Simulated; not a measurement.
# Minibands of GaN/AlN superlattices, part 2 of 4

Aim: gap, minibands and decay constants of GaN/AlN superlattices of several periods. The crystals are GaN zinc blende(111) and AlN zinc blende(111), on a common net of side 3.111 Å (-3.3 % and +0.0 % against typed lattice constants near PBE's). Layer spacings come from each crystal relaxed along the normal on that net, and the joins take the mean spacing. The stacks are then relaxed. The first steps treat the bulk crystals alone. LDA has lattice constants of its own, so the true strain differs.

LDA DFT, plane waves, PAW files (the session's first sound run).

So far, gap on path (eV): step 3 (band edges, strain -0.0331, crystal GaN zinc blende(111)) 2.03.

## 4. Relaxing along the normal, strain -0.0001, crystal AlN zinc blende(111)

System of this step: AlN. Symmetry: F-43m, No. 216, cubic system. The conventional cell has a = 4.400 Å, b = 4.400 Å, c = 4.400 Å, α = 90.00°, β = 90.00°, γ = 90.00°. Nearest to Al lie 4 N at 1.91 Å. Nearest to N lie 4 Al at 1.91 Å. Farther neighbours and most contacts between anions are not listed.

The crystal is held to the common net and relaxed along the normal.

The input, input.yaml:

```yaml
crystal:
  lattice:
    - [3.111, 0.0, 0.0]
    - [-1.5555, 2.6942050312, 0.0]
    - [0.0, 0.0, 7.6214862278]
  atoms:
    - { symbol: Al, position: [0.0, 0.0, 0.0] }
    - { symbol: "N", position: [0.0, 0.0, 0.25] }
    - { symbol: Al, position: [0.3333333333, 0.6666666667, 0.3333333333] }
    - { symbol: "N", position: [0.3333333333, 0.6666666667, 0.5833333333] }
    - { symbol: Al, position: [0.6666666667, 0.3333333333, 0.6666666667] }
    - { symbol: "N", position: [0.6666666667, 0.3333333333, 0.9166666667] }
kpoints:
  mp_grid: { grid: [8, 8, 4] }
scf:
  occupations: { method: fixed }
  max_iter: 120
hamiltonian:
  xc: lda
output: {}
relax:
  f_tol: 0.01
  max_steps: 40
  cell: { fix: [a, b, angles] }
```

The run is started by

```bash
$ dft run input.yaml --threads 4 --pin off --max-ram 8192MiB --backend cpu --events-out ev --progress --plain --runs-dir out
```

Numbers of over 12 decimals in the logs are rounded to 6 here.

Output:

```text
[...]
Crystal: 6 atoms, lattice volume = 63.881 Å³
Basis set: ecut = 420 eV, 1249 PW (Γ)
Bands: 18, of which v1, the nominal top of the filled ones, is band 12 counted from 1 (11 counted from 0)
Symmetry: 18 space group operations
[...]
k-points: 35 of 256 (time reversal used)
[...]
SCF iter   1: F=—  HF=-2669.391159 eV  |F-HF|=—  |Δ(HF+E_count)|=         —  Δρ=8.79e-3  dr2=5.71e-2  ethr=1.77e-3  ⟨swp⟩=4.8  Hψ=3022  notcnv=0  defer=129
[...]
SCF iter   6: F=-2669.373822 eV  HF=-2669.373822 eV  |F-HF|=1.14e-10  |Δ(HF+E_count)|=  8.79e-10  Δρ=7.04e-7  dr2=1.84e-10  ethr=8.07e-11  ⟨swp⟩=2.0  Hψ=1729  notcnv=0
SCF 1 converged in 6 iterations: F = -2669.373822 eV  dr2 = 1.84e-10
[...]
relax step   1: F+E_penalty+E_count = -2669.37382164 eV  Δ(F+E_penalty+E_count) = +0.000e0 eV  max|allowed force component| = 1.027e-3 eV/Å  Δτ_max = 0.0000 Å  P = -7.687 GPa  Ω = 63.881 Å³  fix = [a, b, alpha, beta, gamma]  reactions: a -7.665, b -7.665 GPa  (6 SCF iters, dr2 threshold 1.00e-7 eV, accepted)
Crystal: 6 atoms, lattice volume = 63.074 Å³
[...]
SCF iter   5: F=-2669.402016 eV  HF=-2669.402016 eV  |F-HF|=4.91e-10  |Δ(HF+E_count)|=   1.68e-7  Δρ=2.73e-6  dr2=1.76e-9  ethr=2.50e-9  ⟨swp⟩=4.0  Hψ=1647  notcnv=0
SCF 2 converged in 5 iterations: F = -2669.402016 eV  dr2 = 1.76e-9
relax step   2: F+E_penalty+E_count = -2669.40201585 eV  Δ(F+E_penalty+E_count) = -2.819e-2 eV  max|allowed force component| = 4.370e-2 eV/Å  Δτ_max = 0.0058 Å  P = -5.270 GPa  Ω = 63.074 Å³  energy of the carried Pulay correction = +3.341e-3 eV  fix = [a, b, alpha, beta, gamma]  reactions: a -6.688, b -6.688 GPa  (5 SCF iters, dr2 threshold 6.00e-7 eV, accepted)
Crystal: 6 atoms, lattice volume = 62.759 Å³
Basis set: ecut = 420 eV, 1237 PW (Γ)
[...]
SCF iter   4: F=-2669.405598 eV  HF=-2669.405598 eV  |F-HF|=7.86e-8  |Δ(HF+E_count)|=   6.62e-6  Δρ=2.63e-5  dr2=1.99e-7  ethr=2.50e-9  ⟨swp⟩=2.0  Hψ=2035  notcnv=0
SCF 3 converged in 4 iterations: F = -2669.405598 eV  dr2 = 1.99e-7
[...]
relax step   3: F+E_penalty+E_count = -2669.40559819 eV  Δ(F+E_penalty+E_count) = -3.582e-3 eV  max|allowed force component| = 2.879e-2 eV/Å  Δτ_max = 0.0013 Å  P = -4.284 GPa  Ω = 62.759 Å³  energy of the carried Pulay correction = +4.657e-3 eV  fix = [a, b, alpha, beta, gamma]  reactions: a -6.349, b -6.349 GPa  (4 SCF iters, dr2 threshold 6.00e-7 eV, accepted)
[...]
relax step   4: F+E_penalty+E_count = -2669.40567397 eV  Δ(F+E_penalty+E_count) = -7.577e-5 eV  max|allowed force component| = 1.936e-3 eV/Å  Δτ_max = 0.0011 Å  P = -4.280 GPa  Ω = 62.762 Å³  energy of the carried Pulay correction = +4.646e-3 eV  fix = [a, b, alpha, beta, gamma]  reactions: a -6.425, b -6.425 GPa  (3 SCF iters, dr2 threshold 5.90e-8 eV, accepted)
[...]
relax step   5: F+E_penalty+E_count = -2669.40183002 eV  Δ(F+E_penalty+E_count) = +3.844e-3 eV  max|allowed force component| = 1.829e-3 eV/Å  Δτ_max = 0.0000 Å  P = -4.386 GPa  Ω = 62.762 Å³  fix = [a, b, alpha, beta, gamma]  reactions: a -6.489, b -6.489 GPa  stress off target by 1.80e-1 GPa on what of the cell is left free  SCF on the basis re-selected at this cell (its energy is not comparable with the rows above)  (5 SCF iters)
[...]
relax step   6: F+E_penalty+E_count = -2669.40195791 eV  Δ(F+E_penalty+E_count) = -1.279e-4 eV  max|allowed force component| = 1.969e-6 eV/Å  Δτ_max = 0.0002 Å  P = -4.302 GPa  Ω = 62.735 Å³  energy of the carried Pulay correction = +1.114e-4 eV  fix = [a, b, alpha, beta, gamma]  reactions: a -6.452, b -6.452 GPa  (4 SCF iters, dr2 threshold 8.13e-8 eV, accepted)
[...]
SCF iter   4: F=-2669.401829 eV  HF=-2669.401829 eV  |F-HF|=0.00e0  |Δ(HF+E_count)|=  1.15e-10  Δρ=8.61e-8  dr2=1.35e-12  ethr=1.00e-12  ⟨swp⟩=3.0  Hψ=2185  notcnv=0
SCF 7 converged in 4 iterations: F = -2669.401829 eV  dr2 = 1.35e-12
relax step   7: F+E_penalty+E_count = -2669.40182942 eV  Δ(F+E_penalty+E_count) = +1.285e-4 eV  max|allowed force component| = 1.069e-5 eV/Å  Δτ_max = 0.0000 Å  P = -4.304 GPa  Ω = 62.735 Å³  fix = [a, b, alpha, beta, gamma]  reactions: a -6.453, b -6.453 GPa  stress off target by 5.26e-3 GPa on what of the cell is left free  SCF on the basis re-selected at this cell (its energy is not comparable with the rows above)  (4 SCF iters)
[...]
SCF converged after 4 iterations
Free energy (F): -2669.401829 eV
[...]
Internal energy: -2669.401829 eV  (E = F + TS)
E sigma→0 (E₀):  -2669.401829 eV
Fermi energy:    6.738103 eV
[...]
--- Forces (eV/Å), atoms counted from 1 ---
  atom   1  Al     0.00000000     0.00000000    -0.00001515
  atom   2  N      0.00000000    -0.00000000     0.00000623
  atom   3  Al     0.00000000     0.00000000    -0.00001515
  atom   4  N      0.00000000    -0.00000000     0.00000623
  atom   5  Al     0.00000000     0.00000000    -0.00001515
  atom   6  N      0.00000000    -0.00000000     0.00000623
  max |Σ_I F_I| component: 2.68e-5 eV/Å
--- Stress (GPa, compression-positive) ---
       -6.452875       0.000000      -0.000000
        0.000000      -6.452875      -0.000000
       -0.000000      -0.000000      -0.005264
  P = ⅓ Tr σ = -4.3037 GPa (-43.037 kbar)
--- Relaxed structure (5 steps of the walk, 5 accepted, 2 SCFs on fresh bases) ---
[...]
cell:  # Å, volume = 62.7348 Å³
    - [3.111000, 0, 0]
    - [-1.555500, 2.694205, 0]
    - [0, 0, 7.484754]
  atoms:
    - { symbol: Al, position: [-2.59399355011599e-19, 0, -0.000825942] }
    - { symbol: N, position: [2.59399355011599e-19, 0, 0.250826] }
    - { symbol: Al, position: [0.333333, 0.666667, 0.332507] }
    - { symbol: N, position: [0.333333, 0.666667, 0.584159] }
    - { symbol: Al, position: [0.666667, 0.333333, 0.665841] }
    - { symbol: N, position: [0.666667, 0.333333, 0.917493] }
```

The job ended after 9.4 s (4 threads of Arm Neoverse N1, shared host; peak memory 0.37 GiB).

Step by step:

| step | energy less that of the first step (eV) | largest force component (eV/Å) | pressure (GPa) | volume (Å³) |
| --- | --- | --- | --- | --- |
| 1 | 0.0000 | 0.0010 | -7.69 | 63.88 |
| 2 | -0.0282 | 0.0437 | -5.27 | 63.07 |
| 3 | -0.0318 | 0.0288 | -4.28 | 62.76 |
| 4 | -0.0319 | 0.0019 | -4.28 | 62.76 |
| 5* | -0.0280 | 0.0018 | -4.39 | 62.76 |
| 6 | -0.0281 | 0.0000 | -4.30 | 62.73 |
| 7* | -0.0280 | 0.0000 | -4.30 | 62.73 |

Relaxation steps marked * repeat the geometry before them on a plane-wave basis chosen anew for their cell, so energy and pressure can jump there.

The run keeps the 18 symmetry operations that it works with, so distortions that break them were not tested.

| cell as run | before | after | change |
| --- | --- | --- | --- |
| a (Å) | 3.111 | 3.111 | +0.0 % |
| b (Å) | 3.111 | 3.111 | +0.0 % |
| c (Å) | 7.621 | 7.485 | -1.8 % |
| volume (Å³/atom) | 10.65 | 10.46 | -1.8 % |

The relaxed structure:

```cif
data_structure
_symmetry_space_group_name_H-M 'P 1'
_symmetry_Int_Tables_number 1
_cell_length_a 3.1110
_cell_length_b 3.1110
_cell_length_c 7.4848
_cell_angle_alpha 90.000
_cell_angle_beta 90.000
_cell_angle_gamma 120.000
_cell_volume 62.73
loop_
_atom_site_label
_atom_site_type_symbol
_atom_site_fract_x
_atom_site_fract_y
_atom_site_fract_z
_atom_site_occupancy
Al1 Al 0.00000 0.00000 0.99917 1
N2 N 0.00000 0.00000 0.25083 1
Al3 Al 0.33333 0.66667 0.33251 1
N4 N 0.33333 0.66667 0.58416 1
Al5 Al 0.66667 0.33333 0.66584 1
N6 N 0.66667 0.33333 0.91749 1
```

This step gave:

| Quantity | Value |
| --- | --- |
| free energy | -2669.4018 eV |
| Fermi energy | 6.738 eV |
| pressure | -4.304 GPa |

The relaxation ends with a largest force component of 1.1e-5 eV/Å.

## 5. Band edges, strain -0.0001, crystal AlN zinc blende(111)

The band edges of the next crystal.

The input, input.yaml:

```yaml
crystal:
  lattice:
    - [3.111, 0.0, 0.0]
    - [-1.5555, 2.6942050312, 0.0]
    - [0.0, 0.0, 7.4847540593]
  atoms:
    - { symbol: Al, position: [0.0, 0.0, -0.0008259422] }
    - { symbol: "N", position: [0.0, 0.0, 0.2508259422] }
    - { symbol: Al, position: [0.3333333333, 0.6666666667, 0.3325073912] }
    - { symbol: "N", position: [0.3333333333, 0.6666666667, 0.5841592755] }
    - { symbol: Al, position: [0.6666666667, 0.3333333333, 0.6658407245] }
    - { symbol: "N", position: [0.6666666667, 0.3333333333, 0.9174926088] }
kpoints:
  mp_grid: { grid: [12, 12, 4] }
  band_path: { path: [VBM, CBM], npoints: 24 }
scf:
  occupations: { method: fixed }
  max_iter: 120
hamiltonian:
  xc: lda
output:
  eigenvalues: true
checkpoint:
  write: AlN.run
  compress: false
  write_wavefunctions: false
```

Output:

```text
[...]
Crystal: 6 atoms, lattice volume = 62.735 Å³
Basis set: ecut = 420 eV, 1237 PW (Γ)
Bands: 18, of which v1, the nominal top of the filled ones, is band 12 counted from 1 (11 counted from 0)
Symmetry: 18 space group operations
[...]
k-points: 69 of 576 (time reversal used)
[...]
SCF iter   1: F=—  HF=-2669.419234 eV  |F-HF|=—  |Δ(HF+E_count)|=         —  Δρ=8.84e-3  dr2=5.61e-2  ethr=1.77e-3  ⟨swp⟩=4.6  Hψ=5952  notcnv=0  defer=256
[...]
SCF iter   6: F=-2669.402034 eV  HF=-2669.402034 eV  |F-HF|=2.18e-10  |Δ(HF+E_count)|=   1.30e-9  Δρ=1.05e-6  dr2=3.80e-10  ethr=8.57e-11  ⟨swp⟩=6.4  Hψ=5823  notcnv=0
SCF 1 converged in 6 iterations: F = -2669.402034 eV  dr2 = 3.80e-10
[...]
SCF converged after 6 iterations
Free energy (F): -2669.402034 eV
[...]
Internal energy: -2669.402034 eV  (E = F + TS)
E sigma→0 (E₀):  -2669.402034 eV
Fermi energy:    6.738026 eV
[...]
--- Band table (eV; the first three rows and the last of 69) ---
  k-point 0: bands = [... 8 lower, 6.1870, 6.5899, 6.5899, 6.7380, 10.8252, 13.4332, 13.4332, 16.9490, ... 2 higher]
  k-point 1: bands = [... 8 lower, 6.3123, 6.3123, 6.5503, 6.5503, 11.2912, 12.9506, 13.6653, 16.5380, ... 2 higher]
  k-point 2: bands = [... 8 lower, 6.4462, 6.4462, 6.4462, 6.4462, 12.1785, 12.1785, 13.7323, 16.3881, ... 2 higher]
  k-point 68: bands = [... 8 lower, 3.7158, 5.0168, 5.0168, 5.0168, 13.0598, 13.0598, 13.0598, 16.6787, ... 2 higher]
```

Run time: 9.1 s. Hardware: 4 threads; peak memory 0.38 GiB; 34 s of CPU time.

Numbers from this step:

```yaml
free_energy: -2669.4020 eV
gap_on_the_k_mesh: 3.137 eV
gap_on_path: 3.137 eV, by band count; negative where bands overlap
edge_places_on_path: 0, 1.166 1/A along the path
```

The electronic bands at the labelled points (eV, zero at the Fermi level (highest filled level under fixed occupations); v1 is the highest filled band, c1 the lowest empty one):

| point | v4 | v3 | v2 | v1 | c1 | c2 | c3 |
| --- | --- | --- | --- | --- | --- | --- | --- |
| VBM | -0.55 | -0.15 | -0.15 | 0.00 | 4.09 | 6.70 | 6.70 |
| halfway | -1.43 | -0.67 | -0.60 | -0.36 | 5.40 | 6.25 | 7.58 |
| CBM | -1.63 | -1.63 | -1.00 | -1.00 | 3.14 | 6.95 | 6.95 |

The searched edges give 3.14 eV, as on the mesh.

## 6. Relaxing the interfaces, stack GaN 2 / AlN 4, atomic layers of each crystal 2×4

System of this step: GaN (2) / AlN (4). The cell holds 6 atoms: 3 N, 1 Ga and 2 Al. Its edges and angles: a = 3.111 Å, b = 3.111 Å, c = 7.577 Å, α = 90.0°, β = 90.0°, γ = 120.0°. Regions: 0: GaN, 2 atoms (1 N and 1 Ga); 1: AlN, 4 atoms (2 N and 2 Al). The structure's axis is c.

The stack is relaxed at a fixed cell, since the spacings at the joins were only estimated. The total length stays as laid.

The input, input.yaml:

```yaml
crystal:
  lattice:
    - [3.111, 0.0, 0.0]
    - [-1.5555, 2.6942050312, 0.0]
    - [0.0, 0.0, 7.5770886828]
  atoms:
    - { symbol: "N", position: [0.0, 0.0, 0.0] }
    - { symbol: Ga, position: [0.3333333333, 0.6666666667, 0.0873869434] }
    - { symbol: "N", position: [0.3333333333, 0.6666666667, 0.3387147717] }
    - { symbol: Al, position: [0.6666666667, 0.3333333333, 0.4194008481] }
    - { symbol: "N", position: [0.6666666667, 0.3333333333, 0.6679860953] }
    - { symbol: Al, position: [0.0, 0.0, 0.7486721718] }
kpoints:
  mp_grid: { grid: [12, 12, 4] }
scf:
  occupations: { method: fixed }
  max_iter: 120
hamiltonian:
  xc: lda
output:
  eigenvalues: false
  forces: true
relax:
  f_tol: 0.02
  max_steps: 40
```

Output:

```text
settings of this run that can trade accuracy for cost: output.eigenvalues: false. Do not mix this run's numbers with those of runs without the same settings; the input reference describes each key
[...]
Crystal: 6 atoms, lattice volume = 63.509 Å³
Basis set: ecut = 420 eV, 1249 PW (Γ)
Bands: 23, of which v1, the nominal top of the filled ones, is band 17 counted from 1 (16 counted from 0)
Symmetry: 6 space group operations
[...]
k-points: 69 of 576 (time reversal used)
[...]
SCF iter   1: F=—  HF=-5861.687670 eV  |F-HF|=—  |Δ(HF+E_count)|=         —  Δρ=1.03e-2  dr2=7.75e-2  ethr=1.77e-3  ⟨swp⟩=4.7  Hψ=6554  notcnv=0  defer=266
[...]
SCF iter   6: F=-5861.663855 eV  HF=-5861.663856 eV  |F-HF|=8.21e-7  |Δ(HF+E_count)|=   1.74e-6  Δρ=4.00e-5  dr2=1.14e-6  ethr=1.98e-8  ⟨swp⟩=4.0  Hψ=5092  notcnv=0
SCF 1 converged in 6 iterations: F = -5861.663855 eV  dr2 = 1.14e-6
[...]
relax step   1: F+E_penalty+E_count = -5861.66385514 eV  Δ(F+E_penalty+E_count) = +0.000e0 eV  max|allowed force component| = 6.202e-1 eV/Å  Δτ_max = 0.0000 Å  (6 SCF iters, dr2 threshold 1.00e-5 eV, accepted)
[...]
SCF iter   5: F=-5861.676960 eV  HF=-5861.676961 eV  |F-HF|=3.06e-7  |Δ(HF+E_count)|=   2.72e-6  Δρ=5.77e-5  dr2=1.07e-6  ethr=4.67e-8  ⟨swp⟩=4.0  Hψ=4593  notcnv=0
SCF 2 converged in 5 iterations: F = -5861.676960 eV  dr2 = 1.07e-6
relax step   2: F+E_penalty+E_count = -5861.67696045 eV  Δ(F+E_penalty+E_count) = -1.311e-2 eV  max|allowed force component| = 3.046e-1 eV/Å  Δτ_max = 0.0140 Å  (5 SCF iters, dr2 threshold 2.40e-5 eV, accepted)
SCF iter   1: F=—  HF=-5861.682212 eV  |F-HF|=—  |Δ(HF+E_count)|=         —  Δρ=1.90e-3  dr2=3.12e-3  ethr=7.64e-5  ⟨swp⟩=3.0  Hψ=3686  notcnv=0  defer=69
[...]
SCF iter   5: F=-5861.681284 eV  HF=-5861.681285 eV  |F-HF|=2.09e-7  |Δ(HF+E_count)|=   3.19e-6  Δρ=5.72e-5  dr2=1.06e-6  ethr=1.71e-8  ⟨swp⟩=4.8  Hψ=4910  notcnv=0
SCF 3 converged in 5 iterations: F = -5861.681284 eV  dr2 = 1.06e-6
relax step   3: F+E_penalty+E_count = -5861.68128446 eV  Δ(F+E_penalty+E_count) = -4.324e-3 eV  max|allowed force component| = 2.224e-2 eV/Å  Δτ_max = 0.0120 Å  (5 SCF iters, dr2 threshold 5.80e-6 eV, accepted)
SCF iter   1: F=—  HF=-5861.681304 eV  |F-HF|=—  |Δ(HF+E_count)|=         —  Δρ=1.05e-4  dr2=5.56e-6  ethr=3.75e-7  ⟨swp⟩=2.1  Hψ=3574  notcnv=0  defer=69
[...]
SCF iter   4: F=-5861.681300 eV  HF=-5861.681300 eV  |F-HF|=4.28e-8  |Δ(HF+E_count)|=   3.57e-8  Δρ=1.05e-5  dr2=6.38e-8  ethr=2.94e-10  ⟨swp⟩=3.0  Hψ=5920  notcnv=0
SCF 4 converged in 4 iterations: F = -5861.681300 eV  dr2 = 6.38e-8
relax step   4: F+E_penalty+E_count = -5861.68130029 eV  Δ(F+E_penalty+E_count) = -1.583e-5 eV  max|allowed force component| = 5.119e-3 eV/Å  Δτ_max = 0.0008 Å  (4 SCF iters, accepted)
SCF converged after 4 iterations
Free energy (F): -5861.681300 eV
[...]
Internal energy: -5861.681300 eV  (E = F + TS)
E sigma→0 (E₀):  -5861.681300 eV
Fermi energy:    8.030305 eV
[...]
--- Forces (eV/Å), atoms counted from 1 ---
  atom   1  N      0.00000000    -0.00000000     0.00462887
  atom   2  Ga     0.00000000     0.00000000    -0.00508787
  atom   3  N      0.00000000    -0.00000000     0.00442484
  atom   4  Al    -0.00000000     0.00000000    -0.00471409
  atom   5  N      0.00000000    -0.00000000     0.00296824
  atom   6  Al     0.00000000     0.00000000    -0.00203131
  max |Σ_I F_I| component: 1.89e-4 eV/Å
--- Relaxed structure (4 steps of the walk, 4 accepted, 0 SCFs on fresh bases) ---
  F+E_penalty+E_count = -5861.68130029 eV   max|allowed force component| = 5.119e-3 eV/Å
  atoms:
    - { symbol: N, position: [-1.0729220352896814e-18, 0, -0.00343626] }
    - { symbol: Ga, position: [0.333333, 0.666667, 0.085506] }
    - { symbol: N, position: [0.333333, 0.666667, 0.341379] }
    - { symbol: Al, position: [0.666667, 0.333333, 0.420366] }
    - { symbol: N, position: [0.666667, 0.333333, 0.669018] }
    - { symbol: Al, position: [2.0488398421837272e-19, 0, 0.749328] }
[...]
```

Run time: 12 s. Hardware: 4 threads; peak memory 0.44 GiB; 44 s of CPU time.

Step by step:

| step | energy less that of the first step (eV) | largest force component (eV/Å) |
| --- | --- | --- |
| 1 | 0.0000 | 0.6202 |
| 2 | -0.0131 | 0.3046 |
| 3 | -0.0174 | 0.0222 |
| 4 | -0.0174 | 0.0051 |

The run keeps the 6 symmetry operations that it works with, so distortions that break them were not tested.

The atoms that moved most (Å):

| atom | dx | dy | dz | length |
| --- | --- | --- | --- | --- |
| N1 | 0.000 | 0.000 | -0.026 | 0.026 |
| N3 | 0.000 | 0.000 | 0.020 | 0.020 |
| Ga2 | 0.000 | 0.000 | -0.014 | 0.014 |
| N5 | 0.000 | 0.000 | 0.008 | 0.008 |
| Al4 | 0.000 | 0.000 | 0.007 | 0.007 |

Final coordinates:

```xyz
6
Lattice="3.1110 0.0000 0.0000 -1.5555 2.6942 0.0000 0.0000 0.0000 7.5771" Properties=species:S:1:pos:R:3 pbc="T T T"
N     0.0000    0.0000   -0.0260
Ga    0.0000    1.7961    0.6479
N     0.0000    1.7961    2.5867
Al    1.5555    0.8981    3.1852
N     1.5555    0.8981    5.0692
Al    0.0000    0.0000    5.6777
```

Numbers from this step:

| Property | Result |
| --- | --- |
| free energy | -5861.6813 eV |
| Fermi energy | 8.030 eV |

The largest force component on a free atom ends at 0.0051 eV/Å.

[end of part 2 of 4]

[Logs are printed without paths, hosts, clocks, repeated set-up lines and the standing remarks that a program may print on its own settings, such as how far it seeks lower states.]

[Hosts, paths, dates, database ids (printed as entryN), source tags and the programs' standing remarks are cut or masked in the printed files.]
